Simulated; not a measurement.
# MgO(001) slab, 2 layers: heat capacity C_V against temperature, fitted and tested on a withheld row

System: MgO(001) slab, 2 layers, 2 Mg and 2 O in the cell. Cell as run: a = 2.877, b = 2.877, c = 28.010 Å, angles 90.0, 90.0, 90.0°, 4 atoms. From the study “MgO(001) slab, 2 layers: from the cell to its phonons”.

Method: DFT PBEsol, scalar-relativistic, plane waves, PAW. Settings shared by all rows: cutoff 420 eV, 8×8×1 k-mesh, 4×4×1 q-mesh, fixed occupations. Values taken over the cell's volume include its vacuum. The program's warnings: phonon interpolation lacks quadrupole term and symmetry narrowed by fft grid. Without the field, the optical modes at Γ span 215 to 551 cm⁻¹. In a sheet or slab the interpolated bending branch near Γ is rough, since the rotational sum rule isn't imposed. The starting cell was built on a prototype and not taken from a measurement. These are harmonic frequencies at zero temperature: anharmonic shifts, linewidths and thermal expansion are left out.

Harmonic thermodynamic functions per atom, from the density of states. Interpolated from a 4×4×1 q mesh.

Results; the value marked ? is withheld:

```csv
temperature (K),heat capacity C_V (J/mol-atom/K)
0,0.00
100,5.02
200,13.81
300,18.59
400,20.98
500,22.27
600,23.03
700,23.51
800,23.83
900,?
1000,24.22
```

What heat capacity C_V should the row at temperature = 900 K hold? Fit a suitable law to the other rows.

**Law.** At high temperature the harmonic heat capacity approaches 3R as C_V = 3R (1 − Θ²/20T²), a straight line in 1/T², with Θ the second-moment Debye temperature. Only rows above 0.85 × 3R are used. In symbols, C_V = c0 + c1 (10⁴/T²), with heat capacity C_V in J/mol-atom/K.

**Fit.** Least squares on 5 rows: the means are 0.0227622 for 10⁴/T² and 23.372 for the value; the sums about the means are Sxx = 5.4166e-4 and Sxy = -0.0351275. So c1 = Sxy/Sxx = -64.8521 and c0 = 23.372 − c1 × 0.0227622 = 24.8482.

```csv
temperature (K),10⁴/T²,computed,fit,computed − fit
500,0.04,22.27,22.254,0.016
600,0.027778,23.03,23.047,-0.017
700,0.020408,23.51,23.525,-0.015
800,0.015625,23.83,23.835,-0.005
1000,0.01,24.22,24.200,0.020
```

The intercept, 24.85, stands against 3R = 24.94 J/(mol K). From the slope, Θ = √(−20 × 10⁴ c1 / c0) = 722 K. The 1/T⁴ term that the line leaves out flattens the slope, so this Θ is somewhat low.

**Prediction.** At temperature = 900 K, 10⁴/T² = 0.012346, so the law predicts 24.048 J/mol-atom/K. The computed value is 24.05 J/mol-atom/K, within one unit of its last digit of the prediction. The row lies between fitted rows, so this is an interpolation. The miss is of the size of the rounding of the printed values.

Run time: 85 s on 8 threads of Arm Neoverse V2, shared host (DFPT phonons, PBEsol, MgO, 4 atoms, k-mesh 8×8×1, cutoff 420 eV, q-mesh 4×4×1).

[Logs are printed without paths, hosts, clocks, repeated set-up lines and the standing remarks that a program may print on its own settings, such as how far it seeks lower states.]

[Hosts, paths, dates, database ids (printed as entryN), source tags and the programs' standing remarks are cut or masked in the printed files.]
